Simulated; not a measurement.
# BePd3C (built on the sites of a database entry of CaPd3C): phonon inputs changed

Wanted: the effect of changed and faulty phonon settings on BePd3C (built on the sites of a database entry of CaPd3C).

Main program and level: unnamed code; DFT PBEsol, scalar-relativistic, plane waves, PAW.

The structure was built from a prototype and need not be the compound's stable phase.

## Step 1: The structure

Symmetry: Pm-3m, No. 221, cubic system. Conventional cell: a = 4.016 Å, b = 4.016 Å, c = 4.016 Å, α = 90.00°, β = 90.00°, γ = 90.00°. Nearest to Be lie 12 Pd at 2.84 Å. Nearest to Pd lie 2 C at 2.01 Å and 4 Be at 2.84 Å and 8 Pd at 2.84 Å. C has 6 Pd at 2.01 Å nearest. Farther neighbours are not listed.

## Step 2: Zone-centre response

The cell comes from relaxations at this level that are not shown. The zone centre comes first: it holds the modes that light can see, as far as symmetry allows. No field response is asked, since the mesh shows no gap.

File input.yaml:

```yaml
crystal:
  lattice:
    - [4.0156977755, 0.0, 0.0]
    - [0.0, 4.0156977755, 0.0]
    - [0.0, 0.0, 4.0156977755]
  atoms:
    - { symbol: Be, position: [0.0, 0.0, 0.0] }
    - { symbol: Pd, position: [0.0, 0.5, 0.5] }
    - { symbol: Pd, position: [0.5, 0.5, 0.0] }
    - { symbol: Pd, position: [0.5, 0.0, 0.5] }
    - { symbol: C, position: [0.5, 0.5, 0.5] }
kpoints:
  mp_grid: { grid: [12, 12, 12] }
hamiltonian:
  xc: pbesol
scf:
  occupations: { method: methfessel_paxton, width: 0.2 }
output:
  eigenvalues: true
phonons:
  method: dfpt
```

Command:

```
dft run input.yaml --threads 4 --pin off --max-ram 14336MiB --backend cpu --events-out ev --progress --plain --runs-dir out
```

Numbers of over 12 decimals in the logs are rounded to 6 here.

The log of the run:

```text
zone centre: on kpoints.mp_grid the ground state, and the responses unless they are solved on pairs of k-points, stand on 343 of the mesh's 1728 k-points, reduced under 8 symmetry operations, with k and −k counted as one. Each operation leaves every solved displacement unchanged or reverses it
Engine: dft, aarch64-unknown-linux-gnu
Pseudopotentials: kind: paw
Pseudopotential: Be, paw, valence charge 2, recommended cutoff 420 eV (normal), Be.paw
Pseudopotential: Pd, paw, valence charge 18, recommended cutoff 420 eV (normal), Pd.paw
Pseudopotential: C, paw, valence charge 4, recommended cutoff 420 eV (normal), C.paw
Functional definition: PBEsol
  exchange = pbesol_x
  correlation = pbesol_c
Crystal: 5 atoms, lattice volume = 64.756 Å³
Basis set: ecut = 420 eV, 1309 PW (Γ), exchange–correlation on 54×54×54 points (8 copies of the dense FFT grid, shifted against one another)
Bands: 36, of which v1, the nominal top of the filled ones, is band 30 counted from 1 (29 counted from 0)
Symmetry: 48 space group operations
k-points: 343 of 1728 (irreducible under 8 space group operations)
Non-local potential: Be, projectors of the file, l = 0: 2, l = 1: 2, l = 2: 1
Non-local potential: Pd, projectors of the file, l = 0: 2, l = 1: 2, l = 2: 2, l = 3: 1
Non-local potential: C, projectors of the file, l = 0: 2, l = 1: 2, l = 2: 1
PAW form: soft (Blöchl's): semilocal exchange-correlation on the pseudo side does not see the compensation charge
PAW frozen core: Be, regenerated for the run's functional, and the local potential with it (the file was generated under x = pbe(κ = 0.804, μ = 0.219515), c = pbe(β = 0.066725))
PAW frozen core: Pd, regenerated for the run's functional, and the local potential with it (the file was generated under x = pbe(κ = 0.804, μ = 0.219515), c = pbe(β = 0.066725))
PAW frozen core: C, regenerated for the run's functional, and the local potential with it (the file was generated under x = pbe(κ = 0.804, μ = 0.219515), c = pbe(β = 0.066725))
PAW one-centre angular grid: Be, 110 points (default); XC on 64 Gauss nodes
PAW one-centre angular grid: Pd, 590 points (default); XC on 64 Gauss nodes
PAW one-centre angular grid: C, 110 points (default); XC on 64 Gauss nodes
Initial density: superposition of atomic densities (neutral atoms: chi_scale 0, normalization atom), corrected by the library's trained network
Initial wavefunctions: pseudopotential atomic-orbital guess
Functional: x = pbesol(κ = 0.804, μ = 0.123457), c = pbesol(β = 0.046)
SCF iter   1: F=—  HF=-21055.866251 eV  |F-HF|=—  |Δ(HF+E_count)|=         —  Δρ=7.82e-3  dr2=3.25e-2  ethr=1.77e-3  ⟨swp⟩=5.2  Hψ=48891  notcnv=0
preconditioner: auto → Kerker (q_TF=auto, 2.694 Å⁻¹)  [metal: Δε(μ)=0.014 eV  Ē_g=7.827 eV  σ=0.200 eV  W_gap=0.06  n_scr=18 (ndim 8)  ℏωp=27.7 eV  f_vac=0.000  D(μ)=4.14/eV (n_scr^D=32)]
SCF iter   2: F=—  HF=-21055.858531 eV  |F-HF|=—  |Δ(HF+E_count)|=   7.72e-3  S|Δr|=    0.00e0  Δρ=3.70e-3  dr2=7.50e-3  ethr=5.42e-5  ⟨swp⟩=2.0  Hψ=21302  notcnv=0
SCF iter   3: F=—  HF=-21055.856443 eV  |F-HF|=—  |Δ(HF+E_count)|=   2.09e-3  S|Δr|=    0.00e0  Δρ=6.80e-4  dr2=3.38e-4  ethr=1.25e-5  ⟨swp⟩=2.0  Hψ=17832  notcnv=0
SCF iter   4: F=—  HF=-21055.856385 eV  |F-HF|=—  |Δ(HF+E_count)|=   5.72e-5  S|Δr|=    0.00e0  Δρ=2.07e-4  dr2=4.55e-5  ethr=5.63e-7  ⟨swp⟩=2.0  Hψ=16869  notcnv=0
SCF iter   5: F=—  HF=-21055.856371 eV  |F-HF|=—  |Δ(HF+E_count)|=   1.44e-5  S|Δr|=    0.00e0  Δρ=4.11e-5  dr2=1.91e-6  ethr=7.58e-8  ⟨swp⟩=2.0  Hψ=15959  notcnv=0
SCF iter   6: F=—  HF=-21055.856371 eV  |F-HF|=—  |Δ(HF+E_count)|=   6.29e-7  S|Δr|=    0.00e0  Δρ=7.94e-6  dr2=2.66e-8  ethr=3.18e-9  ⟨swp⟩=2.0  Hψ=16479  notcnv=0
SCF iter   7: F=—  HF=-21055.856371 eV  |F-HF|=—  |Δ(HF+E_count)|=   1.91e-9  S|Δr|=    0.00e0  Δρ=1.29e-6  dr2=7.77e-10  ethr=4.43e-11  ⟨swp⟩=2.0  Hψ=15420  notcnv=0
SCF iter   8: F=—  HF=-21055.856371 eV  |F-HF|=—  |Δ(HF+E_count)|=  3.64e-11  S|Δr|=    0.00e0  Δρ=2.81e-7  dr2=8.89e-11  ethr=1.30e-12  ⟨swp⟩=2.1  Hψ=18063  notcnv=0
SCF iter   9: F=-21055.856371 eV  HF=-21055.856371 eV  |F-HF|=0.00e0  |Δ(HF+E_count)|=  1.46e-11  S|Δr|=    0.00e0  Δρ=6.31e-8  dr2=4.17e-12  ethr=1.00e-12  ⟨swp⟩=7.7  Hψ=57113  notcnv=0
SCF 1 converged in 9 iterations: F = -21055.856371 eV  dr2 = 4.17e-12
  greatest PAW one-centre occupation: 0.999 electrons in one spin orbital (limit 2), on the Pd atom at site 3 (counted from 0), in its partial waves of l = 0
DFPT response loops at Γ: preconditioner auto → Kerker (q_TF=auto, 2.694 Å⁻¹) (partly filled bands, converged f_vac=0.000); β = 1.00, the filter's whole step (`scf.mixing.beta` (0.50) is not read by the response loops under this deck's `scf.mixing.preconditioner`; to damp them name `kerker` or `kerker_dos`, under which they read `scf.mixing.beta`, and type it under 1.00, their step now; both keys bind the ground state too); Broyden in place of MSR1
SCF converged after 9 iterations
Stability not checked: this state was not tested for a lower state beside it, because cold or Methfessel-Paxton smearing, or corrected tetrahedra, fill the levels in a way that the test cannot read (fill_not_monotonic; see scf.lower_state_search)
Free energy (F): -21055.856371 eV
Harris-Foulkes:  -21055.856371 eV  (|F-HF|=0.00e0)
Internal energy: -21055.848899 eV  (E = F + TS)
E sigma→0 (E₀):  -21055.854503 eV
Entropy (-TS):   -0.007471 eV (-1.494 meV/atom)
Fermi energy:    15.938268 eV
--- Per-component energies (eV) ---
  E_band       = -619.519793
  E_kinetic    = 1644.403383
  E_local      = -7184.193387  (includes V_loc(G=0)·N_el)
  E_nonlocal   = 687.912713
  E_hartree    = 2969.955389
  E_xc         = -569.314145
  E_vxc        = -712.433678  (∫ρ·V_xc dr)
  E_paw        = -11205.958963  (= ΣΔE_a)
  E_vpaw       = -995.120213  (= ΣTr[D̂ρ^β])
  E_aug_tail   = 0.000537  (compensation charges beyond the density's cutoff)
  E_ewald      = -7399.592630
  E_core_change = 0.938204  (= ΣΔE_core)
  E_smearing   = -0.007471  (= −TS)
  E_closure    = -0.000000  (closes the sum)
  Σ components = -21055.856371   (vs F -21055.856371, Δ=0.00e0)
--- Band table (eV; the first three rows and the last of 343) ---
  k-point 0: bands = [... 26 lower, 13.4153, 14.8210, 14.8210, 14.8210, 14.9244, 18.3445, 18.3445, 18.3445, ... 2 higher]
  k-point 1: bands = [... 26 lower, 13.6564, 14.8211, 14.8805, 14.9170, 14.9170, 18.2711, 18.4371, 18.4371, ... 2 higher]
  k-point 2: bands = [... 26 lower, 13.8977, 14.7519, 14.8214, 15.1681, 15.1681, 18.2479, 18.6997, 18.6997, ... 2 higher]
  k-point 342: bands = [... 26 lower, 14.6766, 14.6766, 14.7172, 14.7172, 14.7172, 18.1944, 18.1944, 18.1944, ... 2 higher]
--- Phonons (Γ-DFPT): 4 representative perturbations + reference, on 343 of 1728 k-points (Σ response iterations 13) ---
  k mesh reduced under 8 symmetry operations, with k and −k counted as one. Each operation leaves every solved displacement unchanged or reverses it
  ASR residual: 1.725e-4 → 0.000e0 eV/Å²; symmetrization residual: 4.366e-6 eV/Å²
  ASR residual per site (eV/Å²): 1.73e-4 3.54e-5 3.54e-5 3.54e-5 7.04e-7
  Γ frequencies (cm⁻¹): -107.58 -107.58 -107.58 0.00 0.00 0.00 75.35 75.35 75.35 143.54 143.54 143.54 492.34 492.34 492.34
  non-analytic LO–TO correction: not included (Born effective charges unavailable; polar crystals: no LO–TO splitting at Γ)
```

Run time: 2 min. Hardware: 4 threads of Arm Neoverse V1, shared host; peak memory 2.4 GiB.

This step gave:

```yaml
volume_per_atom: 12.95 Å³
gap_on_the_k_mesh: 0 eV
sum_rule_residual_before_enforcement: 1.73e-4 eV/Å²
point_group: m-3m
highest_optical_mode_at_the_zone_centre_no_lo_to_term: 492.3 cm⁻¹
lowest_optical_zone_centre_mode: -107.6 cm⁻¹
```

Patterns of degenerate modes are one choice out of their space. The modes at Γ (shares of kinetic energy by element, %) (negative means imaginary):

| mode | frequency (cm⁻¹) | symmetry | Be % | Pd % | C % |
| --- | --- | --- | --- | --- | --- |
| 1 | -107.6 | T1u | 85 | 13 | 2 |
| 2 | -107.6 | T1u | 85 | 13 | 2 |
| 3 | -107.6 | T1u | 85 | 13 | 2 |
| 4 | 0.0 | acoustic | 3 | 94 | 4 |
| 5 | 0.0 | acoustic | 3 | 94 | 4 |
| 6 | 0.0 | acoustic | 3 | 94 | 4 |
| 7 | 75.3 | T2u | 0 | 100 | 0 |
| 8 | 75.3 | T2u | 0 | 100 | 0 |
| 9 | 75.3 | T2u | 0 | 100 | 0 |
| 10 | 143.5 | T1u | 13 | 74 | 13 |
| 11 | 143.5 | T1u | 13 | 74 | 13 |
| 12 | 143.5 | T1u | 13 | 74 | 13 |
| 13 | 492.3 | T1u | 0 | 19 | 81 |
| 14 | 492.3 | T1u | 0 | 19 | 81 |
| 15 | 492.3 | T1u | 0 | 19 | 81 |

Displacements in mode 2 (-107.6 cm⁻¹), the largest set to 1:
```
Be1 -0.88 -0.05  1.00
Pd2 -0.04  0.00 -0.07
Pd3  0.07  0.00  0.05
Pd4  0.07  0.00 -0.07
C5  -0.12 -0.01  0.13
```

Displacements in mode 7 (75.3 cm⁻¹), the largest set to 1:
```
Be1  0.00  0.00  0.00
Pd2  0.00  0.08 -0.61
Pd3 -1.00 -0.08  0.00
Pd4  1.00  0.00  0.61
C5   0.00  0.00  0.00
```

Before it was imposed, the acoustic sum rule was missed by 1.7e-4 eV/Å². Small misses are needed for a sound result but don't prove that mesh and cutoff are converged. The lowest optical mode is imaginary, 107.6i cm⁻¹, so the energy falls along it.

## Step 3: The dispersion

Stability and thermal properties need the whole zone. Linear response on a 4×4×4 q mesh gives force constants as far as a supercell of that size would.

input.yaml, as its differences from that of step 2:

```diff
@@ -21 +21,8 @@
   method: dfpt
+  qmesh: [4, 4, 4]
+  temperatures: { t_max: 1000, t_step: 50 }
+  qpath:
+    path:
+      - [[0.0, 0.0, 0.0], [0.0, 0.5, 0.0], [0.5, 0.5, 0.0], [0.0, 0.0, 0.0], [0.5, 0.5, 0.5], [0.0, 0.5, 0.0]]
+      - [[0.5, 0.5, 0.5], [0.5, 0.5, 0.0]]
+    npoints: 10
```

The log of the run:

```text
[...]
Crystal: 5 atoms, lattice volume = 64.756 Å³
Basis set: ecut = 420 eV, 1309 PW (Γ), exchange–correlation on 54×54×54 points (8 copies of the dense FFT grid, shifted against one another)
Bands: 36, of which v1, the nominal top of the filled ones, is band 30 counted from 1 (29 counted from 0)
Symmetry: 48 space group operations
k-points: 84 of 1728
[...]
SCF iter   1: F=—  HF=-21055.866252 eV  |F-HF|=—  |Δ(HF+E_count)|=         —  Δρ=7.82e-3  dr2=3.25e-2  ethr=1.77e-3  ⟨swp⟩=5.2  Hψ=11975  notcnv=0
[...]
SCF iter   9: F=-21055.856371 eV  HF=-21055.856371 eV  |F-HF|=0.00e0  |Δ(HF+E_count)|=  1.09e-11  S|Δr|=    0.00e0  Δρ=6.31e-8  dr2=4.12e-12  ethr=1.00e-12  ⟨swp⟩=7.7  Hψ=14064  notcnv=0
SCF 1 converged in 9 iterations: F = -21055.856371 eV  dr2 = 4.12e-12
[...]
iter 1 solved again at ethr=2.50e-7 eV; its pass at ethr=3.10e-3 eV (dr2=1.50e-4 eV) is discarded
SCF iter   1: F=—  HF=-21055.856371 eV  |F-HF|=—  |Δ(HF+E_count)|=         —  Δρ=7.35e-7  dr2=3.33e-10  ethr=2.50e-7  ⟨swp⟩=2.9  Hψ=18858  notcnv=0
eigensolver tolerance schedule: the retry pair's looser diagonalisation over-reported the residual by 451979.07 of it (diagonalisation noise at an unbounded share of the residual, at the tolerance the schedule requests for it); recorded, not acted on — ethr = c·dr2/N_el stays at c = 1.0e-1
[...]
SCF iter   2: F=—  HF=-21055.856371 eV  |F-HF|=—  |Δ(HF+E_count)|=   7.47e-7  S|Δr|=    0.00e0  Δρ=3.56e-7  dr2=6.89e-11  ethr=1.00e-12  ⟨swp⟩=3.5  Hψ=7553  notcnv=0
[...]
SCF iter   4: F=-21055.856371 eV  HF=-21055.856371 eV  |F-HF|=0.00e0  |Δ(HF+E_count)|=  7.28e-12  S|Δr|=    0.00e0  Δρ=5.80e-8  dr2=2.05e-12  ethr=1.00e-12  ⟨swp⟩=2.0  Hψ=6663  notcnv=0
SCF 2 converged in 4 iterations: F = -21055.856371 eV  dr2 = 2.05e-12
phonons: the bands overlap, so this run is a metal and interpolates without the dipole-dipole term. If the crystal is really an insulator or semiconductor, its LO-TO splitting is missing
NSCF: frozen V_eff on 84 k-points
WARN: eigensolver did not converge (k=81): 1 band(s) unlocked after 20 sweeps at ethr=1.39e-12 eV (storage-precision floor; scheduled 1.00e-12 eV) (lowest unlocked band 35, counted from 0; max residual 2.32e-6 eV among the unlocked bands, 2.32e-6 eV over every band; other slots of this pass that fall short are told together in one closing line; warning suppressed until the next SCF loop or pass starts)
[...]
DFPT response loops at q = (0, 0, 0) (fractional): preconditioner auto → Kerker (q_TF=auto, 2.694 Å⁻¹) (partly filled bands, converged f_vac=0.000); β = 1.00, the filter's whole step (`scf.mixing.beta` (0.50) is not read by the response loops under this deck's `scf.mixing.preconditioner`; to damp them name `kerker` or `kerker_dos`, under which they read `scf.mixing.beta`, and type it under 1.00, their step now; both keys bind the ground state too); Broyden in place of MSR1
[...]
SCF converged after 9 iterations
[...]
Free energy (F): -21055.856371 eV
[...]
Internal energy: -21055.848899 eV  (E = F + TS)
E sigma→0 (E₀):  -21055.854503 eV
Entropy (-TS):   -0.007471 eV (-1.494 meV/atom)
Fermi energy:    15.938268 eV
[...]
--- Band table (eV; the first three rows and the last of 84) ---
  k-point 0: bands = [... 26 lower, 13.4153, 14.8210, 14.8210, 14.8210, 14.9244, 18.3445, 18.3445, 18.3445, ... 2 higher]
  k-point 1: bands = [... 26 lower, 13.6564, 14.8211, 14.8805, 14.9170, 14.9170, 18.2711, 18.4371, 18.4371, ... 2 higher]
  k-point 2: bands = [... 26 lower, 13.8977, 14.7519, 14.8214, 15.1681, 15.1681, 18.2479, 18.6997, 18.6997, ... 2 higher]
  k-point 83: bands = [... 26 lower, 14.6766, 14.6766, 14.7172, 14.7172, 14.7172, 18.1944, 18.1944, 18.1944, ... 2 higher]
--- Phonons (Γ-DFPT): 4 representative perturbations + reference (Σ response iterations 13) ---
  ASR residual: 1.725e-4 → 0.000e0 eV/Å²; symmetrization residual: 4.696e-6 eV/Å²
  ASR residual per site (eV/Å²): 1.73e-4 3.66e-5 3.66e-5 3.66e-5 6.25e-8
[...]
--- Phonons (arbitrary-q DFPT): 10 irreducible q on the 4×4×4 mesh ---
  q = [0.0000, 0.0000, 0.0000] (star 1, of the zone-centre solve; hermiticity 4.52e-7, symmetrization 5.59e-13): -107.58 -107.58 -107.58 -0.00 -0.00 -0.00 75.35 75.35 75.35 143.54 143.54 143.54 492.34 492.34 492.34
  q = [0.0000, 0.0000, 0.2500] (star 6, 9 solved perturbations in 4536 linear systems a pass and spin channel, the states on 588 of 1728 k-point pairs; hermiticity 4.52e-7, symmetrization 4.88e-13): -103.84 -103.84 -69.06 -66.02 33.15 33.15 52.37 52.37 96.26 142.61 142.61 208.44 486.02 486.02 601.74
[...]
q = [0.0000, 0.2500, -0.5000] (star 12, 15 solved perturbations on 588 of 1728 k-point pairs; hermiticity 3.59e-7, symmetrization 1.69e-11): -120.39 -111.68 -106.42 -57.61 -48.84 -47.54 93.14 94.00 124.83 139.13 192.35 256.49 487.18 619.85 700.25
[...]
sum rule: each row above includes the acoustic sum rule's correction from the zone centre's row sums; it moved no ω² by more than (2.28 cm⁻¹)²
  mesh force constants: q→R imaginary residual 2.69e-19; ASR residual 1.725e-4 → 0.000e0 eV/Å²; symmetrization residual 3.197e-14 eV/Å²
  interpolated dispersion: 62 rows × 15 modes
  density of states and harmonic sums: on the 16×16×16 q-mesh, interpolated from the force constants of a 4×4×4 supercell (no non-analytic term)
  largest difference from the sums on the solved wave vectors: F 3.91e-2 eV, S 4.80e-5 and C_V 8.83e-6 eV/K
  zero-point energy: 0.169626 eV/cell   skipped modes (ω ≤ 0): 856, of them read as no rigid motion or as one in doubt: 853 (5.256e0 modes/cell left out, lowest -131.57 cm⁻¹)   left out of the sums: 3.50e-1 of the cell's modes: C_V's classical limit lies that fraction below 3 k_B per atom; for a crystal, a wire or a layer, F and S can be off by more, and a phonons.interpolated_qmesh denser along its periods is the remedy for the sampling
```

Wall time 61 min (4 threads); peak memory 7.7 GiB; 4 h of CPU time.

This step gave:

| Property | Result |
| --- | --- |
| lowest frequency on the path | -131.8 cm⁻¹ |
| highest frequency on the path or at a solved wavevector | 709.7 cm⁻¹ |
| lowest mode on the q mesh (acoustic modes at Γ apart) | -127.9 cm⁻¹ |

Frequencies (cm⁻¹) solved at each irreducible wavevector; negative means imaginary. Frequencies by wavevector, by row:

| q in reciprocal lattice units | star | mode 1 | mode 2 | mode 3 | mode 4 | mode 13 | mode 14 | mode 15 |
| --- | --- | --- | --- | --- | --- | --- | --- | --- |
| 0 0 0 | 1 | -107.6 | -107.6 | -107.6 | 0 | 492.3 | 492.3 | 492.3 |
| 0 0 0.25 | 6 | -103.8 | -103.8 | -69.1 | -66 | 486 | 486 | 601.7 |
| 0 0 -0.5 | 3 | -127.9 | -127.9 | -95.9 | 23.9 | 495.6 | 495.6 | 692 |
| 0 0.25 0.25 | 12 | -95 | -92 | -88.3 | -85.6 | 491.6 | 597.2 | 621.5 |
| 0 0.25 -0.5 | 12 | -120.4 | -111.7 | -106.4 | -57.6 | 487.2 | 619.9 | 700.2 |
| 0 -0.5 -0.5 | 3 | -102.1 | -94.3 | -94.3 | -90.2 | 482.9 | 707.4 | 707.4 |
| 0.25 0.25 0.25 | 8 | -111.1 | -111.1 | -88.6 | -60.3 | 600.5 | 623.1 | 623.1 |
| 0.25 0.25 -0.5 | 12 | -124.5 | -110.5 | -91.8 | -77.1 | 611.7 | 625.2 | 703.5 |
| 0.25 -0.5 -0.5 | 6 | -105 | -105 | -98.1 | -95.3 | 620 | 708.5 | 708.5 |
| -0.5 -0.5 -0.5 | 1 | -107.1 | -107.1 | -107.1 | -102.8 | 709.7 | 709.7 | 709.7 |

Symmetry leaves 10 wavevectors to solve. The lowest mode among them, the acoustic zeros apart, lies at q = (0, 0, -0.5) and is imaginary, 127.9i cm⁻¹, so the energy falls along it. Between them the interpolated path dips to 132i cm⁻¹.

(Part 1 of 2 ends here.)

[Logs are printed without paths, hosts, clocks, repeated set-up lines and the standing remarks that a program may print on its own settings, such as how far it seeks lower states.]

[Hosts, paths, dates, database ids (printed as entryN), source tags and the programs' standing remarks are cut or masked in the printed files.]
